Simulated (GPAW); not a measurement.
# 1T-SbSI monolayer: simulated STM images, part 2 of 2

Aim: Tersoff-Hamann images of 1T-SbSI monolayer at several biases.

GPAW 26.7.0; GPAW, PAW setups; layer in a repeated cell with vacuum, relaxation of atoms and in-plane cell (the session's first sound run).

So far. Step 2 (Relaxing the atoms): The relaxation lowered the energy of the cell by 0.410 eV (energies extrapolated to zero smearing; the optimiser's log prints free energies). The largest force left on a free atom is 0.013 eV/Å.

### Step 3. Plane waves, PBE (continued)

Tip height over the top atom over a1 and a2. Sample bias 1.5 V, constant current at the mean current 3.0 Å over the top atom.

Values in Å, 12 rows by 16 columns, each cell a mean:
```
3.01 3.00 3.01 3.01 3.02 3.02 3.03 3.03 3.03 3.03 3.02 3.01 3.01 3.00 3.00 3.01
3.00 3.01 3.02 3.03 3.04 3.05 3.06 3.06 3.05 3.04 3.03 3.03 3.01 3.00 3.00 3.00
3.00 3.01 3.03 3.05 3.06 3.07 3.08 3.07 3.06 3.05 3.03 3.02 3.00 2.99 2.99 2.99
3.00 3.02 3.05 3.06 3.08 3.08 3.08 3.08 3.06 3.04 3.01 2.99 2.97 2.97 2.97 2.98
3.00 3.03 3.05 3.07 3.08 3.08 3.07 3.06 3.04 3.01 2.98 2.96 2.94 2.94 2.95 2.97
3.00 3.03 3.05 3.07 3.07 3.07 3.06 3.04 3.00 2.97 2.94 2.92 2.91 2.92 2.94 2.97
3.00 3.03 3.04 3.05 3.05 3.04 3.02 2.99 2.96 2.93 2.91 2.90 2.90 2.91 2.94 2.97
3.00 3.02 3.03 3.03 3.02 3.01 2.98 2.95 2.92 2.90 2.89 2.89 2.90 2.91 2.94 2.97
3.00 3.01 3.02 3.01 3.00 2.98 2.96 2.93 2.90 2.90 2.89 2.89 2.90 2.92 2.95 2.97
3.00 3.00 3.00 3.00 2.99 2.97 2.95 2.93 2.91 2.91 2.91 2.92 2.93 2.95 2.97 2.99
3.01 3.01 3.00 3.00 2.99 2.97 2.96 2.95 2.95 2.95 2.95 2.95 2.96 2.98 2.99 3.00
3.01 3.01 3.00 3.00 2.99 2.99 2.99 2.99 2.99 2.99 2.99 2.99 2.99 3.00 3.00 3.01
```
Columns: a1 from 0 to 0.95; rows upwards: a2 from 0 to 0.95.

Local density of states summed over the bias window over a1 and a2. Sample bias 1.5 V, constant height 3.0 Å over the top atom.

Values in units of 1e-5 arbitrary, 12 rows by 16 columns, each cell a mean:
```
3.5 3.5 3.5 3.6 3.6 3.6 3.7 3.7 3.7 3.7 3.6 3.6 3.5 3.5 3.5 3.5
3.5 3.5 3.6 3.7 3.8 3.9 3.9 4.0 3.9 3.8 3.7 3.7 3.6 3.5 3.5 3.5
3.5 3.6 3.7 3.8 4.0 4.1 4.1 4.1 4.0 3.8 3.7 3.6 3.5 3.4 3.4 3.4
3.5 3.6 3.8 4.0 4.1 4.2 4.2 4.1 3.9 3.8 3.6 3.4 3.3 3.3 3.3 3.3
3.5 3.7 3.9 4.0 4.2 4.2 4.1 4.0 3.8 3.6 3.4 3.2 3.1 3.1 3.2 3.3
3.5 3.7 3.9 4.0 4.0 4.0 3.9 3.7 3.5 3.3 3.1 3.0 3.0 3.0 3.1 3.3
3.5 3.7 3.8 3.8 3.8 3.8 3.6 3.4 3.2 3.1 2.9 2.9 2.9 3.0 3.1 3.3
3.5 3.6 3.7 3.7 3.6 3.5 3.4 3.2 3.0 2.9 2.8 2.8 2.9 3.0 3.1 3.3
3.5 3.6 3.6 3.6 3.5 3.3 3.2 3.1 2.9 2.9 2.8 2.8 2.9 3.0 3.2 3.3
3.5 3.5 3.5 3.5 3.4 3.3 3.2 3.1 3.0 3.0 3.0 3.0 3.1 3.2 3.3 3.4
3.5 3.5 3.5 3.5 3.4 3.3 3.2 3.2 3.2 3.2 3.2 3.2 3.3 3.3 3.4 3.5
3.6 3.5 3.5 3.5 3.4 3.4 3.4 3.4 3.4 3.4 3.4 3.4 3.4 3.5 3.5 3.5
```
Columns: a1 from 0 to 0.95; rows upwards: a2 from 0 to 0.95.

The layer is gapped, so the Fermi level lies somewhere inside the gap, set by smearing and numerics, and these work functions are no property of the material; the band edges below the vacuum level are. The potential is flat to 1.5e-4 eV/Å where it is read, so the vacuum is wide enough.

### Step 4. A changed run

One more run, with changed settings.

File run.py:

```python
import json
import numpy as np
from ase import Atoms
from gpaw import GPAW, PW
from gpaw.external import ConstantElectricField

slab = Atoms(
    ['I', 'Sb', 'S'],
    positions=[
        [2.04192, 1.17891, 7.00000],
        [0.00000, -0.00000, 9.13938],
        [0.00000, 2.35781, 10.44610]],
    cell=[[4.08384, 0.0, 0.0], [-2.04192, 3.53672, 0.0], [0.0, 0.0, 17.4461]],
    pbc=[True, True, False])

slab.calc = GPAW(mode=PW(400), xc='PBE', kpts={'size': (9, 9, 1), 'gamma': True},
                 occupations={'name': 'fermi-dirac', 'width': 0.05}, nbands='160%',
                 convergence={'density': 1e-05}, maxiter=75,
                 poissonsolver={'dipolelayer': 'xy'},
                 external=ConstantElectricField(3.0, [0, 0, 1]),
                 symmetry={'tolerance': 1e-3}, txt='slab.txt')
result = {}
energy = slab.get_potential_energy()
fermi = slab.calc.get_fermi_level()
v = slab.calc.get_electrostatic_potential().mean((0, 1)) - fermi
n = slab.calc.get_pseudo_density().mean((0, 1))
L = slab.cell[2, 2]
z = np.arange(len(v)) * L / len(v)
low, high = slab.positions[:, 2].min(), slab.positions[:, 2].max()
below, above = np.interp([low - 4.8, high + 4.8], z, v)
slopes = [np.interp(x, z, np.gradient(v, z)) for x in (low - 4.8, high + 4.8)]
eps = np.array([[slab.calc.get_eigenvalues(k, s) for k in range(len(slab.calc.get_ibz_k_points()))]
                for s in range(slab.calc.get_number_of_spins())]) - fermi
top, bottom = eps[eps < 0].max(), eps[eps > 0].min()
dipole = slab.get_dipole_moment()[2]
print(f'energy {energy:.4f} eV, Fermi level {fermi:.4f} eV, dipole {dipole:.5f} e A')
print(f'potential 4.8 A off the faces, from the Fermi level: lower {below:.4f} eV, upper {above:.4f} eV')
print(f'slope of the potential there: lower {slopes[0]:.5f}, upper {slopes[1]:.5f} eV/A')
print(f'nearest levels on the mesh: {top:.4f} and {bottom:.4f} eV')
print('magnetic moment', round(slab.get_magnetic_moment(), 3))
result.update(energy=energy, fermi=fermi, dipole=dipole, below=below, above=above, slopes=slopes, edges=[top, bottom],
              z=z.tolist(), v=v.tolist(), n=n.tolist(), positions=slab.positions.tolist(),
              forces=slab.get_forces(apply_constraint=False).tolist(), moments=slab.get_magnetic_moments().tolist())
json.dump(result, open('result.json', 'w'))
```

Started as:

```console
OMP_NUM_THREADS=1 OPENBLAS_NUM_THREADS=1 python run.py
```

Run time: 51 s. Hardware: 1 thread of INTEL XEON PLATINUM 8581C at 2.10GHz (Emerald Rapids), shared host; peak memory 0.3 GiB.

The run finished. A setting was moved off its sound value on purpose, so it serves as a test and not as the result.

The fault put into the input: a field far too strong (field = 3.0).

Side by side:

```csv
quantity,this run,sound run,difference
dipole along the normal (e·Å),1.9775,-0.032751,2.01
```

The dipole along the normal changes sign: 1.98 e·Å against -0.0328 e·Å.

### Step 5. Outcome

```
work function, upper and lower face (Fermi level placed in the gap by the smearing) : 5.297 and 4.887 eV
ionisation energy from the upper face (highest filled level on the mesh)            : 6.13 eV
electron affinity from the upper face (lowest empty Kohn-Sham level on the mesh)    : 4.56 eV
dipole along the normal                                                             : -0.0328 e Å
corrugation at -2 V                                                                 : 0.541 Å
corrugation at -1 V                                                                 : 0.855 Å
corrugation at 1.5 V                                                                : 0.194 Å
```

The corrugation at constant current is largest at -1 V, where the tip height varies by 0.86 Å over the cell. Negative sample bias images filled states, positive bias empty ones. The two faces differ by 0.41 eV, the step that the slab's dipole makes (e p/(ε0 A) gives 0.41 eV), so the dipole layer is needed. The levels nearest the Fermi level on the mesh lie 1.57 eV apart, so the slab is gapped there: the smearing puts the Fermi level inside the gap, and from either face the ionisation energy is the work function plus 0.83 eV. Both are Kohn-Sham levels on the mesh, and semilocal gaps are too small, so the affinity tends to come out too large and the ionisation energy too small. The images are of Tersoff-Hamann type: an s-wave tip, no tip-sample forces, heights closer than in a microscope. With elements this heavy, spin-orbit coupling can move band edges by tenths of an eV. The relaxation of atoms and cell ran in a fully periodic cell without the dipole layer, so the atoms of this polar layer felt a small spurious field. Biases count from a Fermi level whose place in the gap is arbitrary, so only their reach past the band edges has a meaning. The layer's cell and atoms come from the relaxation; spin-orbit coupling and temperature are left out.

[Logs are printed without paths, hosts, clocks, repeated set-up lines and the standing remarks that a program may print on its own settings, such as how far it seeks lower states.]

[Hosts, paths, dates, database ids (printed as entryN), source tags and the programs' standing remarks are cut or masked in the printed files.]
